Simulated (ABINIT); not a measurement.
# SiTe2 (Fm-3m): zone-centre phonons, part 2 of 2

Aim: the zone-centre modes of SiTe2 (Fm-3m).

ABINIT 10.8.3; DFT LDA, scalar-relativistic, plane waves, HGH norm-conserving pseudopotentials.

So far. Step 5 (Relaxing the cell and atoms): The volume changes by +0.1 % in this run and stands +32.2 % from the first cell. The relaxed cell has a = 6.814 Å (conventional setting).

The structure was built from a prototype and need not be the compound's stable phase.

### 7. Linear response at Γ

At q = 0 one unit cell holds all displacements. The response is solved for single atoms along the cell's directions, and symmetry skips those that follow from others. The crystal is treated as a metal, which screens a static field, so no field response is asked.

Contents of dfpt_gamma.abi:

```

# common to the responses
getwfk_filepath "gso_WFK"
kptopt 2
nqpt 1
qpt 0.0 0.0 0.0
asr 0
chneut 0

# displacements
rfphon 1
rfatpol 1 3
rfdir 1 1 1
tolvrs 1.0d-10
prtwf 0

# basis, mesh and filling
ecut 20.0
ixc 7
ngkpt 6 6 6
nshiftk 1
shiftk 0.0 0.0 0.0
istwfk *1
occopt 6
tsmear 0.01
nband 14
nstep 100
diemac 1000000.0
prtebands 0
prtgsr 0

# cell and atoms
acell 3*1.0 Angstrom
rprim 
    0.0 3.406832056 3.406832056
    3.406832056 0.0 3.406832056
    3.406832056 3.406832056 0.0
ntypat 2
znucl 14 52
natom 3
typat 1 2 2
xred 
    0.0 0.0 0.0
    0.25 0.25 0.25
    0.75 0.75 0.75
pp_dirpath "./pseudo"
pseudos "Si.hgh, Te.hgh"
```

Run with:

```
OMP_NUM_THREADS=1 mpirun -n 2 abinit dfpt_gamma.abi > dfpt_gamma.log
```

Numbers of over 12 decimals in the logs are rounded to 6 here.

dfpt_gamma.abo, the main output file:

```text
[banners, grids, parts of the stress and lines that vanish by symmetry left out]
- input  file    -> dfpt_gamma.abi
- output file    -> dfpt_gamma.abo
- root for input  files -> dfpt_gammai
- root for output files -> dfpt_gammao

 Symmetries : space group Fm -3 m (#225); Bravais cF (face-center cubic)
================================================================================
 Values of the parameters that define the memory need of the present run (RF).
     intxc =       0      iscf =       7    lmnmax =       6     lnmax =       6
     mgfft =      40  mpssoang =       3    mqgrid =    3001     natom =       3
  nloc_mem =       1    nspden =       1   nspinor =       1    nsppol =       1
      nsym =      48    n1xccc =       0    ntypat =       2    occopt =       6
   xclevel =       1
-    mband =          14        mffmem =           1         mkmem =          56
-   mkqmem =          56        mk1mem =          56           mpw =        2301
      nfft =       64000          nkpt =         112
- my_mband =          14
================================================================================
================================================================================

--------------------------------------------------------------------------------
------------- Echo of variables that govern the present computation ------------
--------------------------------------------------------------------------------
-
- outvars: echo of selected default values
-   iomode0 =  0 , fftalg0 =312 , wfoptalg0 =  0
-
- outvars: echo of global parameters not present in the input file
-  max_nthreads =    1
-
 -outvars: echo values of preprocessed input variables
 [... echo left out ...]
================================================================================

 chkinp: Checking input parameters for consistency.

[...]
== DATASET  1 ==================================================================
-   mpi_nproc: 2, omp_nthreads: 1 (-1 if OMP is not activated)

--- !DatasetInfo
iteration_state: {dtset: 1, }
dimensions: {natom: 3, nkpt: 112, mband: 14, nsppol: 1, nspinor: 1, nspden: 1, mpw: 2301, }
cutoff_energies: {ecut:  20.0, pawecutdg:  -1.0, }
electrons: {nelect:   1.60000000E+01, charge:   0.00000000E+00, occopt:   6.00000000E+00, tsmear:   1.00000000E-02, }
meta: {optdriver: 1, rfphon: 1, }
...

 mkfilename: getwfk from: gso_WFK

 Exchange-correlation functional for the present dataset will be:
  LDA: Perdew-Wang 92 LSD fit to Ceperley-Alder data - ixc=7
 Citation for XC functional:
  J.P.Perdew and Y.Wang, PRB 45, 13244 (1992)

 Real(R)+Recip(G) space primitive vectors, cartesian coordinates (Bohr,Bohr^-1):
 R(1)=  0.0000000  6.4379795  6.4379795  G(1)= -0.0776641  0.0776641  0.0776641
 R(2)=  6.4379795  0.0000000  6.4379795  G(2)=  0.0776641 -0.0776641  0.0776641
 R(3)=  6.4379795  6.4379795  0.0000000  G(3)=  0.0776641  0.0776641 -0.0776641
 Unit cell volume ucvol=  5.3367735E+02 bohr^3
 Angles (23,13,12)=  6.00000000E+01  6.00000000E+01  6.00000000E+01 degrees
 setup1 : take into account q-point for computing boxcut.

 getcut: wavevector=  0.0000  0.0000  0.0000  ngfft=  40  40  40
         ecut(hartree)=     20.000   => boxcut(ratio)=   2.18230

--- Pseudopotential description ------------------------------------------------
- pspini: atom type   1  psp file is ./pseudo/Si.hgh

- pspini: atom type   2  psp file is ./pseudo/Te.hgh

   1.21863464E+03                                ecore*ucvol(ha*bohr**3)
--------------------------------------------------------------------------------

 ==>  initialize data related to q vector <==

 The list of irreducible perturbations for this q vector is:
    1)    idir= 1    ipert=   1
    2)    idir= 1    ipert=   2

[...]
The perturbation idir=   2  ipert=   1 is
 symmetric of a previously calculated perturbation.
 So, its SCF calculation is not needed.

 The perturbation idir=   3  ipert=   1 is
 symmetric of a previously calculated perturbation.
 So, its SCF calculation is not needed.

 The perturbation idir=   2  ipert=   2 is
 symmetric of a previously calculated perturbation.
 So, its SCF calculation is not needed.

 The perturbation idir=   3  ipert=   2 is
 symmetric of a previously calculated perturbation.
 So, its SCF calculation is not needed.

 The perturbation idir=   1  ipert=   3 is
 symmetric of a previously calculated perturbation.
 So, its SCF calculation is not needed.

 The perturbation idir=   2  ipert=   3 is
 symmetric of a previously calculated perturbation.
 So, its SCF calculation is not needed.

 The perturbation idir=   3  ipert=   3 is
 symmetric of a previously calculated perturbation.
 So, its SCF calculation is not needed.

--------------------------------------------------------------------------------
 Perturbation wavevector (in red.coord.)   0.000000  0.000000  0.000000
 Perturbation : displacement of atom   1   along direction   1
 Found     4 symmetries that leave the perturbation invariant.

[...]
dfpt_looppert : total number of electrons, from k and k+q
  fully or partially occupied states are    1.600000E+01 and    1.600000E+01.
 Initialisation of the first-order wave-functions :
  ireadwf=   0

--- !BeginCycle
iteration_state: {dtset: 1, }
solver: {iscf: 7, nstep: 100, nline: 4, wfoptalg: 0, }
tolerances: {tolvrs: 1.00E-10, }
...

     iter   2DEtotal(Ha)        deltaE(Ha) residm    vres2
-ETOT  1   45.954256437288     -7.607E+01 1.977E+00 1.240E+05
 ETOT  2   1.151366     -4.480E+01 1.728E-01 5.350E+02
 ETOT  3  0.887608     -2.638E-01 2.613E-03 7.734E+01
 ETOT  4  0.870533     -1.708E-02 4.030E-05 9.804E-01
 ETOT  5  0.870359     -1.737E-04 7.689E-07 8.461E-03
[...]
At SCF step   10       vres2   =  7.17E-12 < tolvrs=  1.00E-10 =>converged.
[...]
Mean square residual over all n,k,spin=   34.019E-18; max=  28.936E-17

 Thirteen components of 2nd-order total energy (hartree) are
 1,2,3: 0th-order hamiltonian combined with 1st-order wavefunctions
     kin0=   1.42945902E+02 eigvalue=   2.01371271E+00  local=  -1.35136723E+02
 4,5,6: 1st-order hamiltonian combined with 1st and 0th-order wfs
 loc psp =   8.25314655E+01  Hartree=   2.77995872E+01     xc=  -1.18751665E+01
 note that "loc psp" includes a xc core correction that could be resolved
 7,8,9: eventually, occupation + non-local contributions
    edocc=   9.39327634E+00     enl0=   8.60120613E+01   enl1=  -3.24836764E+02
 1-9 gives the relaxation energy (to be shifted if some occ is /=2.0)
   erelax=  -1.21152649E+02
 10,11,12 Non-relaxation  contributions : frozen-wavefunctions and Ewald
 fr.local=  -6.54150848E+01 fr.nonlo=   1.56207497E+02  Ewald=   3.12305947E+01
 13,14 Frozen wf xc core corrections (1) and (2)
 frxc 1  =   0.00000000E+00  frxc 2 =   0.00000000E+00
 Resulting in :
 2DEtotal=    0.8703576589E+00 Ha. Also 2DEtotal=    0.236836384294E+02 eV
    (2DErelax=   -1.2115264921E+02 Ha. 2DEnonrelax=    1.2202300687E+02 Ha)
    (  non-var. 2DEtotal :    8.7035761140E-01 Ha)

[...]
Perturbation wavevector (in red.coord.)   0.000000  0.000000  0.000000
 Perturbation : displacement of atom   2   along direction   1
 Found     2 symmetries that leave the perturbation invariant.

--------------------------------------------------------------------------------

--------------------------------------------------------------------------------

 dfpt_looppert : total number of electrons, from k and k+q
  fully or partially occupied states are    1.600000E+01 and    1.600000E+01.
 Initialisation of the first-order wave-functions :
  ireadwf=   0

--- !BeginCycle
iteration_state: {dtset: 1, }
solver: {iscf: 7, nstep: 100, nline: 4, wfoptalg: 0, }
tolerances: {tolvrs: 1.00E-10, }
...

     iter   2DEtotal(Ha)        deltaE(Ha) residm    vres2
-ETOT  1   83.014686443134     -2.141E+02 1.373E+00 2.448E+05
[...]
ETOT 10   2.259482     -6.253E-12 2.909E-14 3.411E-10
 ETOT 11   2.259482     -3.354E-12 8.661E-16 4.644E-12

 At SCF step   11       vres2   =  4.64E-12 < tolvrs=  1.00E-10 =>converged.
[...]
Mean square residual over all n,k,spin=   12.977E-18; max=  86.613E-17

 Thirteen components of 2nd-order total energy (hartree) are
 1,2,3: 0th-order hamiltonian combined with 1st-order wavefunctions
     kin0=   2.45594533E+02 eigvalue=   7.17673616E+00  local=  -5.47294164E+01
 4,5,6: 1st-order hamiltonian combined with 1st and 0th-order wfs
 loc psp =  -3.49424005E+02  Hartree=   6.11352280E+01     xc=  -2.68168601E+01
 note that "loc psp" includes a xc core correction that could be resolved
 7,8,9: eventually, occupation + non-local contributions
    edocc=   1.80950975E+01     enl0=   4.44022898E+01   enl1=  -2.40291211E+02
 1-9 gives the relaxation energy (to be shifted if some occ is /=2.0)
   erelax=  -2.94857608E+02
 10,11,12 Non-relaxation  contributions : frozen-wavefunctions and Ewald
 fr.local=   1.38479522E+02 fr.nonlo=   1.19599324E+02  Ewald=   3.90382434E+01
 13,14 Frozen wf xc core corrections (1) and (2)
 frxc 1  =   0.00000000E+00  frxc 2 =   0.00000000E+00
 Resulting in :
 2DEtotal=    0.2259482005E+01 Ha. Also 2DEtotal=    0.614836375655E+02 eV
    (2DErelax=   -2.9485760768E+02 Ha. 2DEnonrelax=    2.9711708969E+02 Ha)
    (  non-var. 2DEtotal :    2.2594818752E+00 Ha)

[...]
---- first-order wavefunction calculations are completed ----

 ==> Compute Derivative Database <==

 [... matrices left out ...]
  Phonon wavevector (reduced coordinates) :  0.00000  0.00000  0.00000
 Phonon energies in Hartree :
   1.757078E-06  1.757079E-06  1.757081E-06  4.602114E-04  4.602114E-04
   4.602114E-04  4.771286E-04  4.771286E-04  4.771286E-04
 Phonon frequencies in cm-1    :
-  3.856341E-01  3.856343E-01  3.856348E-01  1.010047E+02  1.010047E+02
-  1.010047E+02  1.047176E+02  1.047176E+02  1.047176E+02

== END DATASET(S) ==============================================================
================================================================================

 -outvars: echo values of variables after computation
            acell      1.8897261259E+00  1.8897261259E+00  1.8897261259E+00 Bohr
           etotal      2.2594820054E+00
            fcart      0.0000000000E+00  0.0000000000E+00  0.0000000000E+00
           strten      0.0000000000E+00  0.0000000000E+00  0.0000000000E+00
================================================================================
```

Wall time 2.9 min (2 MPI ranks of AMD EPYC (Zen 3), shared host).

Read from the output:

```
largest acoustic frequency at the zone centre before the sum rule : 0.39 cm⁻¹
highest optical zone-centre mode (no LO-TO term)                  : 104.7 cm⁻¹
lowest optical zone-centre mode                                   : 101 cm⁻¹
```

The acoustic modes at Γ come out as far as 0.4 cm⁻¹ from zero, where they should vanish, a small numerical error.

### 8. Zone-centre analysis

anaddb reads the merged derivatives and imposes the acoustic sum rule.

Contents of anaddb.abi:

```
ddb_filepath "gamma_DDB"
output_file "anaddb.abo"
outdata_prefix "anaddb"
asr 1
chneut 1
enunit 2
eivec 1
nph1l 1
qph1l 0.0 0.0 0.0 1.0
```

Contents of mrgddb.in:

```
gamma_DDB
merged
2
dfpt_gammao_DDB
gso_DDB
```

Run with:

```
mrgddb < mrgddb.in > mrgddb.log
OMP_NUM_THREADS=1 anaddb anaddb.abi > anaddb.log
```

anaddb.abo, the main output file:

```text
-outvars_anaddb: echo values of input variables ----------------------

 Miscellaneous information :
      enunit         2
       eivec         1
         asr         1
 First list of wavevector (reduced coord.) :
       nph1l         1
       qph1l
                     0.00000000E+00  0.00000000E+00  0.00000000E+00    1.000E+00

================================================================================

 read the DDB information and perform some checks

  ==== Info on the Cryst% object ====
 Real(R)+Recip(G) space primitive vectors, cartesian coordinates (Bohr,Bohr^-1):
 R(1)=  0.0000000  6.4379795  6.4379795  G(1)= -0.0776641  0.0776641  0.0776641
 R(2)=  6.4379795  0.0000000  6.4379795  G(2)=  0.0776641 -0.0776641  0.0776641
 R(3)=  6.4379795  6.4379795  0.0000000  G(3)=  0.0776641  0.0776641 -0.0776641
 Unit cell volume ucvol=  5.3367735E+02 bohr^3
 Angles (23,13,12)=  6.00000000E+01  6.00000000E+01  6.00000000E+01 degrees
 Time-reversal symmetry is present
 Reduced atomic positions [iatom, xred, symbol]:
    1)    0.0000000  0.0000000  0.0000000  Si
    2)    0.2500000  0.2500000  0.2500000  Te
    3)    0.7500000  0.7500000  0.7500000  Te

 DDB file with 3 blocks has been read.

================================================================================

 Treat the first list of vectors

  Phonon wavevector (reduced coordinates) :  0.00000  0.00000  0.00000
 Phonon energies in Hartree :
   0.000000E+00  0.000000E+00  0.000000E+00  4.602077E-04  4.602077E-04
   4.602077E-04  4.771283E-04  4.771283E-04  4.771283E-04
 Phonon energies in meV     :
-  0.000000E+00  0.000000E+00  0.000000E+00  1.252289E+01  1.252289E+01
-  1.252289E+01  1.298332E+01  1.298332E+01  1.298332E+01
 Phonon frequencies in cm-1    :
-  0.000000E+00  0.000000E+00  0.000000E+00  1.010039E+02  1.010039E+02
-  1.010039E+02  1.047176E+02  1.047176E+02  1.047176E+02
 Phonon frequencies in Thz     :
-  0.000000E+00  0.000000E+00  0.000000E+00  3.028021E+00  3.028021E+00
-  3.028021E+00  3.139353E+00  3.139353E+00  3.139353E+00
 Phonon energies in Kelvin  :
-  0.000000E+00  0.000000E+00  0.000000E+00  1.453221E+02  1.453221E+02
-  1.453221E+02  1.506652E+02  1.506652E+02  1.506652E+02

 Eigendisplacements
 (will be given, for each mode : in cartesian coordinates
   for each atom the real part of the displacement vector,
   then the imaginary part of the displacement vector - absolute values smaller than 1.0d-7 are set to zero)
  Mode number    1   Energy    0.000000E+00
 Attention : low frequency mode.
   (Could be unstable or acoustic mode)
-  1  0.00000000E+00  0.00000000E+00  1.39158371E-03
-     0.00000000E+00  0.00000000E+00  0.00000000E+00
-  2  0.00000000E+00  0.00000000E+00  1.39157816E-03
-     0.00000000E+00  0.00000000E+00  0.00000000E+00
-  3  0.00000000E+00  0.00000000E+00  1.39157816E-03
-     0.00000000E+00  0.00000000E+00  0.00000000E+00
  Mode number    2   Energy    0.000000E+00
 Attention : low frequency mode.
   (Could be unstable or acoustic mode)
-  1  0.00000000E+00 -1.39158371E-03  0.00000000E+00
-     0.00000000E+00  0.00000000E+00  0.00000000E+00
-  2  0.00000000E+00 -1.39157816E-03  0.00000000E+00
-     0.00000000E+00  0.00000000E+00  0.00000000E+00
-  3  0.00000000E+00 -1.39157816E-03  0.00000000E+00
-     0.00000000E+00  0.00000000E+00  0.00000000E+00
  Mode number    3   Energy    0.000000E+00
 Attention : low frequency mode.
   (Could be unstable or acoustic mode)
-  1  1.39158371E-03  0.00000000E+00  0.00000000E+00
-     0.00000000E+00  0.00000000E+00  0.00000000E+00
-  2  1.39157816E-03  0.00000000E+00  0.00000000E+00
-     0.00000000E+00  0.00000000E+00  0.00000000E+00
-  3  1.39157816E-03  0.00000000E+00  0.00000000E+00
-     0.00000000E+00  0.00000000E+00  0.00000000E+00
  Mode number    4   Energy    4.602077E-04
-  1  0.00000000E+00  0.00000000E+00  0.00000000E+00
-     0.00000000E+00  0.00000000E+00  0.00000000E+00
-  2  0.00000000E+00  0.00000000E+00  1.46615408E-03
-     0.00000000E+00  0.00000000E+00  0.00000000E+00
-  3  0.00000000E+00  0.00000000E+00 -1.46615408E-03
-     0.00000000E+00  0.00000000E+00  0.00000000E+00
  Mode number    5   Energy    4.602077E-04
-  1  0.00000000E+00  0.00000000E+00  0.00000000E+00
-     0.00000000E+00  0.00000000E+00  0.00000000E+00
-  2  0.00000000E+00 -1.46615408E-03  0.00000000E+00
-     0.00000000E+00  0.00000000E+00  0.00000000E+00
-  3  0.00000000E+00  1.46615408E-03  0.00000000E+00
-     0.00000000E+00  0.00000000E+00  0.00000000E+00
  Mode number    6   Energy    4.602077E-04
-  1  0.00000000E+00  0.00000000E+00  0.00000000E+00
-     0.00000000E+00  0.00000000E+00  0.00000000E+00
-  2  1.46615408E-03  0.00000000E+00  0.00000000E+00
-     0.00000000E+00  0.00000000E+00  0.00000000E+00
-  3 -1.46615408E-03  0.00000000E+00  0.00000000E+00
-     0.00000000E+00  0.00000000E+00  0.00000000E+00
  Mode number    7   Energy    4.771283E-04
-  1  0.00000000E+00  0.00000000E+00 -4.19475750E-03
-     0.00000000E+00  0.00000000E+00  0.00000000E+00
-  2  0.00000000E+00  0.00000000E+00  4.61647068E-04
-     0.00000000E+00  0.00000000E+00  0.00000000E+00
-  3  0.00000000E+00  0.00000000E+00  4.61647068E-04
-     0.00000000E+00  0.00000000E+00  0.00000000E+00
  Mode number    8   Energy    4.771283E-04
-  1  0.00000000E+00 -4.19475750E-03  0.00000000E+00
-     0.00000000E+00  0.00000000E+00  0.00000000E+00
-  2  0.00000000E+00  4.61647068E-04  0.00000000E+00
-     0.00000000E+00  0.00000000E+00  0.00000000E+00
-  3  0.00000000E+00  4.61647068E-04  0.00000000E+00
-     0.00000000E+00  0.00000000E+00  0.00000000E+00
  Mode number    9   Energy    4.771283E-04
-  1  4.19475750E-03  0.00000000E+00  0.00000000E+00
-     0.00000000E+00  0.00000000E+00  0.00000000E+00
-  2 -4.61647068E-04  0.00000000E+00  0.00000000E+00
-     0.00000000E+00  0.00000000E+00  0.00000000E+00
-  3 -4.61647068E-04  0.00000000E+00  0.00000000E+00
-     0.00000000E+00  0.00000000E+00  0.00000000E+00

 Analysis of degeneracies and characters (maximum tolerance=1.00E-06 a.u.)
 For each vibration mode, or group of modes if degenerate,
 the characters are given for each symmetry operation (see the list in the log file).
 Symmetry characters of vibration mode #   1
       degenerate with vibration modes #   2 to    3
  3.0 -3.0 -1.0  1.0 -1.0  1.0 -1.0  1.0  1.0 -1.0 -1.0  1.0  1.0 -1.0 -1.0  1.0
 -0.0  0.0  0.0 -0.0 -0.0  0.0 -0.0  0.0  1.0 -1.0 -1.0  1.0 -1.0  1.0  1.0 -1.0
 -0.0  0.0 -0.0  0.0 -0.0  0.0  0.0 -0.0  1.0 -1.0  1.0 -1.0 -1.0  1.0 -1.0  1.0
 Symmetry characters of vibration mode #   4
       degenerate with vibration modes #   5 to    6
  3.0  3.0 -1.0 -1.0 -1.0 -1.0 -1.0 -1.0  1.0  1.0 -1.0 -1.0  1.0  1.0 -1.0 -1.0
  0.0  0.0 -0.0 -0.0  0.0  0.0 -0.0 -0.0  1.0  1.0 -1.0 -1.0 -1.0 -1.0  1.0  1.0
  0.0  0.0  0.0  0.0 -0.0 -0.0 -0.0 -0.0  1.0  1.0  1.0  1.0 -1.0 -1.0 -1.0 -1.0
 Symmetry characters of vibration mode #   7
       degenerate with vibration modes #   8 to    9
  3.0 -3.0 -1.0  1.0 -1.0  1.0 -1.0  1.0  1.0 -1.0 -1.0  1.0  1.0 -1.0 -1.0  1.0
  0.0 -0.0  0.0 -0.0  0.0 -0.0 -0.0  0.0  1.0 -1.0 -1.0  1.0 -1.0  1.0  1.0 -1.0
  0.0 -0.0  0.0 -0.0 -0.0  0.0 -0.0  0.0  1.0 -1.0  1.0 -1.0 -1.0  1.0 -1.0  1.0
-
```

Wall time 1.1 s (1 thread).

No LO-TO term; unit eigenvectors of the mass-weighted matrix, from anaddb's displacements. Modes at Γ, with each element's share of the kinetic energy:

```csv
mode,frequency (cm⁻¹),symmetry,Si %,Te %
1,0.0,acoustic,10,90
2,0.0,acoustic,10,90
3,0.0,acoustic,10,90
4,101.0,T2g,0,100
5,101.0,T2g,0,100
6,101.0,T2g,0,100
7,104.7,T1u,90,10
8,104.7,T1u,90,10
9,104.7,T1u,90,10
```

Displacements in mode 4 (101.0 cm⁻¹), the largest set to 1:
```
Si1  0.00  0.00  0.00
Te2  0.00  0.00  1.00
Te3  0.00  0.00 -1.00
```

Displacements in mode 7 (104.7 cm⁻¹), the largest set to 1:
```
Si1  0.00  0.00 -1.00
Te2  0.00  0.00  0.11
Te3  0.00  0.00  0.11
```

The rule moves no optical mode by more than 0.1 cm⁻¹.

### 9. Outcome

| Item | Value |
| --- | --- |
| space group after relaxation | Fm-3m |
| volume per atom | 26.4 Å³ |
| highest optical zone-centre mode (no LO-TO term) | 104.7 cm⁻¹ |
| lowest optical zone-centre mode | 101 cm⁻¹ |
| imaginary optical modes at the zone centre (no q mesh in this session) | none |

In words: At the LDA level the optical modes of SiTe2 (Fm-3m) at the zone centre run from 101 to 105 cm⁻¹. These are harmonic frequencies at zero temperature: anharmonic shifts and linewidths and thermal expansion are left out. Spin-orbit coupling is left out, which can matter for the heavy elements here. In a metal the frequencies hang on the k mesh and the smearing, most of all near Kohn anomalies. The structure is a hypothetical one, built on a prototype.

[Host names and launcher messages were left out of these logs when they were recorded.]

[Logs are printed without paths, hosts, clocks, repeated set-up lines and the standing remarks that a program may print on its own settings, such as how far it seeks lower states.]

[Hosts, paths, dates, database ids (printed as entryN), source tags and the programs' standing remarks are cut or masked in the printed files.]
